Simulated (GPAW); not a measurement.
# Core-hole calculation of the Ge K edge in diamond-type (Si)₁₋ₓ(Ge)ₓ at x = 1, part 2 of 2

Aim: the Ge K edge in diamond-type (Si)₁₋ₓ(Ge)ₓ at x = 1, one member of a composition series.

GPAW 26.7.0; X-ray absorption from dipole matrix elements to empty bands, plane-wave PAW LDA.

So far. Step 2 (Ground state of the crystal): The mesh shows no gap, so the system is treated as a metal and the core electron is put at the Fermi level (neutral cell).

**4. Spectrum with XCH, Ge atom 1**

The holes are 8.0 Å apart. In GPAW the data set carries the hole's charge, so charge=0 means a charged cell and charge=-1 a neutral one. The excited electron is kept in the cell, where it fills the lowest empty states and screens the hole. After the field has converged, empty bands are computed with the density fixed and the dipole matrix elements are summed.

The absorber has 4 Ge at 2.45 Å (tetrahedral).

xas.py reads:

```python
import numpy as np
from ase import Atoms
from ase.parallel import parprint, paropen
from gpaw import GPAW, PW, FermiDirac, Mixer, MixerDif, setup_paths
from gpaw.test import gen
setup_paths.insert(0, '.')
gen('Ge', name='fch1s', xcname='LDA', corehole=(1, 0, 1), write_xml=True)
from gpaw.mpi import world
world.barrier()

atoms = Atoms('Ge16',
    cell=[[0, 5.658, 5.658],
     [5.658, 0, 5.658],
     [5.658, 5.658, 0]],
    scaled_positions=[[0, 0, 0],
     [0.125, 0.125, 0.125],
     [0, 0, 0.5],
     [0.125, 0.125, 0.625],
     [0, 0.5, 0],
     [0.125, 0.625, 0.125],
     [0, 0.5, 0.5],
     [0.125, 0.625, 0.625],
     [0.5, 0, 0],
     [0.625, 0.125, 0.125],
     [0.5, 0, 0.5],
     [0.625, 0.125, 0.625],
     [0.5, 0.5, 0],
     [0.625, 0.625, 0.125],
     [0.5, 0.5, 0.5],
     [0.625, 0.625, 0.625]],
    pbc=True)
atoms.calc = calc = GPAW(legacy_gpaw=True, mode=PW(400, force_complex_dtype=True), xc='LDA', setups={0: 'fch1s'},
    kpts={'size': (3, 3, 3), 'gamma': True}, occupations=FermiDirac(0.1),
    charge=-1, mixer=Mixer(0.1, 5, 50), maxiter=150,
    convergence={'density': 0.0001, 'eigenstates': 1e-6}, txt='scf.txt')
energy = atoms.get_potential_energy() + calc.get_reference_energy()
ef = calc.get_fermi_level()
out = dict(energy=energy, fermi=ef, forces=atoms.get_forces().tolist())
parprint(f'all-electron energy {energy:.4f} eV, Fermi level {ef:.4f} eV')
ev = np.array([[calc.get_eigenvalues(k, s) for k in range(len(calc.get_ibz_k_points()))] for s in range(calc.get_number_of_spins())])
out['homo'], out['lumo'], out['counts'] = ev[ev < ef].max(), ev[ev > ef].min(), sorted(set((ev < ef).sum((0, 2)).tolist()))
out['filled'] = (ev[:, 0] < ef).sum(1).tolist()

from ase.units import Ha
from gpaw.xas import dipole_matrix_elements
nb = int(calc.get_number_of_electrons() / 2) + 185
top, nb = nb, nb + 8 + nb // 12
nscf = calc.fixed_density(kpts={'size': (4, 4, 4), 'gamma': True}, nbands=nb,
    convergence={'bands': top, 'eigenstates': 5e-3}, maxiter=60, txt='nscf.txt')
cell = atoms.cell.array
ops = [cell.T @ U.T @ np.linalg.inv(cell.T) for U in nscf.wfs.kd.symmetry.op_scc]
E = np.arange(-6, 30, 0.1)
fwhm = np.interp(E, [4, 25], [1.96, 3.5])
Y, X, zero, highest = 0, 0, 1e9, 1e9
for spin in range(nscf.get_number_of_spins()):
    wfs = nscf.wfs
    mine = wfs.bd.get_slice()  # this rank's bands
    A = dipole_matrix_elements(wfs.setups[0])
    eps = np.zeros((wfs.kd.nibzkpts, nb))
    d = np.zeros((3, A.shape[1], wfs.kd.nibzkpts, nb), complex)
    for kpt in wfs.kpt_u:
        if kpt.s == spin and 0 in kpt.P_ani:
            eps[kpt.k, mine] = kpt.eps_n * Ha
            d[:, :, kpt.k, mine] = (kpt.weight * wfs.nspins / 2) ** 0.5 * np.inner(A, kpt.P_ani[0])
    world.sum(eps)
    world.sum(d)
    T = np.einsum('amkn,bmkn->abkn', d, d.conj()).real
    T = sum(np.einsum('ai,ijkn,bj->abkn', R, T, R) for R in ops) / len(ops)
    empty = eps > ef
    zero, highest = min(zero, eps[empty].min()), min(highest, eps[:, top - 1].min())
    lines = [(eps, T, empty)] if spin == 0 else lines + [(eps, T, empty)]
for eps, T, empty in lines:
    f = np.einsum('aakn->akn', T).reshape(3, -1)
    x = eps.ravel() - zero
    w = np.interp(x, E, fwhm) / 2.35482
    g = np.exp(-0.5 * ((E[:, None] - x) / w) ** 2) / (w * (2 * np.pi) ** 0.5)
    Y = Y + (f * empty.ravel()) @ g.T
    X = X + (f * ~empty.ravel()) @ g.T
out.update(E=E.round(2).tolist(), xas=Y.tolist(), xes=X.tolist(), zero=zero, valid=highest - zero, nk=len(eps), nb=nb)
for i in range(0, len(E), 10):
    parprint(f'{E[i]:7.2f}', *(f'{v:10.3e}' for v in Y[:, i]))
import json
with paropen('out.json', 'w') as f:
    json.dump(out, f)
```

The run is started by

```console
OMP_NUM_THREADS=1 mpirun -n 4 gpaw python xas.py
```

Numbers of over 12 decimals in the logs are rounded to 6 here.

Log:

```text
Input parameters:
  charge: -1
  convergence: {density: 0.0001,
                eigenstates: 1e-06}
  kpts: {gamma: True,
         size: (3, 3, 3)}
  maxiter: 150
  mixer: {backend: pulay,
          beta: 0.1,
          method: separate,
          nmaxold: 5,
          weight: 50}
  mode: {ecut: 400.0,
         force_complex_dtype: True,
         name: pw}
  occupations: {fixmagmom: False,
                name: fermi-dirac,
                width: 0.1}
  setups: {0: fch1s}

Initialize ...

[... PAW data sets ...]

Reference energy: -901158.696287  # eV

Spin-paired calculation

[... convergence settings ...]
Symmetries present (total): 24
  [... symmetry matrices ...]

27 k-points: 3 x 3 x 3 Monkhorst-Pack grid
4 k-points in the irreducible part of the Brillouin zone
       k-points in crystal coordinates                weights
   0:     0.00000000    0.00000000    0.00000000          1/27
   1:     0.33333333    0.33333333   -0.33333333         12/27
   2:     0.33333333    0.33333333    0.00000000          6/27
   3:     0.33333333    0.33333333    0.33333333          8/27

Wave functions: Plane wave expansion
  Cutoff energy: 400.000 eV
  Number of coefficients (min, max): 6573, 6615
  Pulay-stress correction: 0.000000 eV/Ang^3 (de/decut=0.000000)
  Using FFTW library
  Wavefunction extrapolation:
    Improved wavefunction reuse through dual PAW basis

Occupation numbers: Fermi-Dirac:
  width: 0.1000  # eV

Eigensolver
   Davidson(niter=2)

Densities:
  Coarse grid: 40*40*40 grid
  Fine grid: 80*80*80 grid
  Total Charge: 0.000000

Density mixing:
  Method: separate
  Backend: pulay
  Linear mixing parameter: 0.1
  old densities: 5
  Width of damping distribution: 1.1
  Damping of long wavelength oscillations: 50

[... Hamiltonian set-up ...]
Number of atoms: 16
Number of atomic orbitals: 64
Number of bands in calculation: 43
Number of valence electrons: 65
Bands to converge: occupied

... initialized

Initializing position-dependent things.

Density initialized from atomic densities
Creating initial wave functions:
  43 bands from LCAO basis set

                             Ge

                    Ge   Ge
                      Ge
                Ge
             Ge            Ge
                  Ge
                  Ge
         Ge            Ge
                    Ge
              Ge
           Ge   Ge

       Ge

Atomic positions and initial magnetic moments

Positions:
   0 Ge     0.000000    0.000000    0.000000    ( 0.0000,  0.0000,  0.0000)
   1 Ge     1.414500    1.414500    1.414500    ( 0.0000,  0.0000,  0.0000)
   2 Ge     2.829000    2.829000    0.000000    ( 0.0000,  0.0000,  0.0000)
   3 Ge     4.243500    4.243500    1.414500    ( 0.0000,  0.0000,  0.0000)
   4 Ge     2.829000    0.000000    2.829000    ( 0.0000,  0.0000,  0.0000)
   5 Ge     4.243500    1.414500    4.243500    ( 0.0000,  0.0000,  0.0000)
   6 Ge     5.658000    2.829000    2.829000    ( 0.0000,  0.0000,  0.0000)
[...]
13 Ge     4.243500    4.243500    7.072500    ( 0.0000,  0.0000,  0.0000)
  14 Ge     5.658000    5.658000    5.658000    ( 0.0000,  0.0000,  0.0000)
  15 Ge     7.072500    7.072500    7.072500    ( 0.0000,  0.0000,  0.0000)

Unit cell:
           periodic     x           y           z      points  spacing
  1. axis:    yes    0.000000    5.658000    5.658000    40     0.1633
  2. axis:    yes    5.658000    0.000000    5.658000    40     0.1633
  3. axis:    yes    5.658000    5.658000    0.000000    40     0.1633

  Lengths:   8.001620   8.001620   8.001620
  Angles:   60.000000  60.000000  60.000000

Effective grid spacing dv^(1/3) = 0.1782

iter:   1   -95.713275
iter:   2   -93.752745   -1.92  -0.83
iter:   3   -92.345351   -1.66  -0.90
iter:   4   -92.131516   -2.48  -1.07
iter:   5   -92.044370   -2.76  -1.39
iter:   6   -92.039428   -3.54  -2.10
iter:   7   -92.037605c  -4.79  -2.24
iter:   8   -92.037167c  -3.88  -2.43
iter:   9   -92.035987c  -4.73  -2.70
iter:  10   -92.035961c  -6.02c -3.28
iter:  11   -92.035981c  -6.15c -3.37
iter:  12   -92.035947c  -6.52c -3.48
iter:  13   -92.035921c  -6.89c -3.78
iter:  14   -92.035921c  -7.60c -4.12c

Converged after 14 iterations.

Dipole moment: (-25.847787, -25.847787, -25.847787) |e|*Ang

Energy contributions relative to reference atoms: (reference = -901158.696287)

Kinetic:       +233.003673
Potential:     -213.216564
External:        +0.000000
XC:            -111.787195
Entropy (-ST):   -0.058483
Local:           -0.006593
SIC:             +0.000000
--------------------------
Free energy:    -92.065162
Extrapolated:   -92.035921

Showing only first 2 kpts
 Kpt  Band  Eigenvalues  Occupancy
  0    30      5.59882    1.92326
  0    31      5.59882    1.92326
  0    32      5.59882    1.92326
  0    33      5.71591    1.77200

  1    30      3.82162    2.00000
  1    31      4.92981    1.99990
  1    32      6.66019    0.00123
[...]
Fermi level: 5.92096

No gap
No difference between direct/indirect transitions

Forces in eV/Ang:
  0 Ge   -0.00000    0.00000    0.00000
  1 Ge    0.29937    0.29937    0.29937
  2 Ge    0.00000   -0.00000   -0.24347
  3 Ge   -0.29937   -0.29937    0.29937
  4 Ge   -0.00000   -0.24347    0.00000
  5 Ge   -0.29937    0.29937   -0.29937
  6 Ge    0.24347   -0.00000    0.00000
[...]
13 Ge    0.03085    0.03085   -0.03085
 14 Ge   -0.00000   -0.00000    0.00000
 15 Ge   -0.03085   -0.03085   -0.03085
Scalar-relativistic atomic LDA calculation for Ge (Germanium, Z=32)
Core hole in 1s state (1s occupation: 1.0)
600 radial gridpoints.
|------------------------------------------------|
|------------------------------------------------|
[... the atom generator's iteration count ...]

Energy contributions:
-------------------------
Kinetic:    +1710.844898
XC:           -67.597811
Potential:  -3329.726068
-------------------------
Total:      -1686.478981

state      eigenvalue         ekin         rmax
-----------------------------------------------
1s^1.0 :  -416.103699   523.355709        0.031
2s^2.0 :   -53.782400   103.896801        0.173
2p^6.0 :   -48.117020   102.755257        0.137
3s^2.0 :    -7.160435    24.110857        0.528
3p^6.0 :    -5.251718    22.074494        0.522
3d^10.0:    -1.883494    17.161147        0.474
4s^2.0 :    -0.854104     3.249899        1.605
4p^2.0 :    -0.499182     2.192049        1.892
-----------------------------------------------
(units: Bohr and Hartree)

Generating PAW setup
Kinetic energy of the core from tauc = 1717.033517
Cutoffs:
rc(s)=1.900
rc(p)=1.900
rc(d)=1.900
rc(vbar)=1.710
rc(comp)=1.900
rc(nct)=1.900

Kinetic energy of the core states: 1699.961004
Charge: 1.0
Core electrons: 27.0
Valence electrons: 4.0
Pseudo-core charge: 1.602677
Shape function alpha=2.770
Pseudo-electron charge 5.996832
state    eigenvalue         norm
--------------------------------
4s(2) :    -0.854104     1.171742
*s    :     0.145896
4p(2) :    -0.499182     1.025335
*p    :     0.500818
*d    :     0.000000
--------------------------------

Diagonalizing with gridspacing h=0.050

state   all-electron     PAW
-------------------------------
4s:      -0.854104    -0.854489
4p:      -0.499182    -0.499521
*d:                   -0.122195
*f:                   -0.020524
-------------------------------
all-electron energy -901250.7322 eV, Fermi level 5.9210 eV
[...]
27.00  1.189e-07  1.189e-07  1.189e-07
  28.00  1.026e-07  1.026e-07  1.026e-07
  29.00  8.814e-08  8.814e-08  8.814e-08
```

Run time: 38 s. Hardware: 4 MPI ranks of AMD EPYC 9R45, shared host; peak memory 0.47 GiB; 2.5 min of CPU time.

The Ge K spectrum, Ge atom 1, excited-electron core hole (neutral cell) (energy from the lowest empty level; intensity scaled to a mean of 1 over the first 20 eV):

```
E (eV)  intensity
  -2.0       0.01
  -1.0       0.19
   0.0       0.76
   1.0       1.21
   2.0       1.35
   3.0       1.63
   4.0       1.49
   5.0       1.15
   6.0       1.11
   7.0       1.04
   8.0       1.02
   9.0       1.10
  10.0       1.13
  11.0       1.06
  12.0       0.90
  13.0       0.73
  14.0       0.62
  15.0       0.60
  16.0       0.68
  17.0       0.78
  18.0       0.79
  19.0       0.75
  20.0       0.76
  21.0       0.80
  22.0       0.79
  23.0       0.79
  24.0       0.84
  25.0       0.91
  26.0       0.93
```

Main maxima below 25 eV (height): 3.2 eV (1.65), 9.8 eV (1.13) and 17.6 eV (0.80). A K edge sees empty p states on the absorber.

The energy difference (zero at 11117 eV) isn't read as a photon energy: for so heavy an absorber the terms left out (the hole's spin, the functional's error) amount to tens of eV or more.

**5. Summary of results**

```
absorber and edge             : Ge K, atom 1 of the ground-state input (counted from 1)
surroundings                  : 4 Ge at 2.45 Å (tetrahedral)
highest intensity below 24 eV : 3.2 eV above the zero, height 1.65
```

**Reading.** The Ge K edge of atom 1, with 4 Ge at 2.45 Å (tetrahedral), has its highest intensity of the first 24 eV at 3.2 eV above the zero, 1.6 times the mean level of the first 20 eV (Gaussian full width 1.96 eV up to 4 eV, rising linearly to 3.5 eV at 25 eV). The script folds with a Gaussian, whereas the core hole's own line is a Lorentzian, so the onset is too steep and the first peak too high. The unit cell's mesh shows no gap over 0.35 eV. That is right for a metallic compound; for a small-gap or correlated insulator it would be the fault of the functional or of the assumed magnetic order, and the hole would be screened too well.

[Banner, clock and machine lines of the logs are left out without a mark of their own.]

[Logs are printed without paths, hosts, clocks, repeated set-up lines and the standing remarks that a program may print on its own settings, such as how far it seeks lower states.]

[Hosts, paths, dates, database ids (printed as entryN), source tags and the programs' standing remarks are cut or masked in the printed files.]

[Lists of maxima count a maximum above −3 eV only where it reaches 4 % of the highest in the window and stands out from its surroundings by 2 % of it (1.5 % where it reaches 55 %); shoulders and weaker maxima are passed over, and of the rest the first, up to two pre-edge ones and the few strongest are named.]
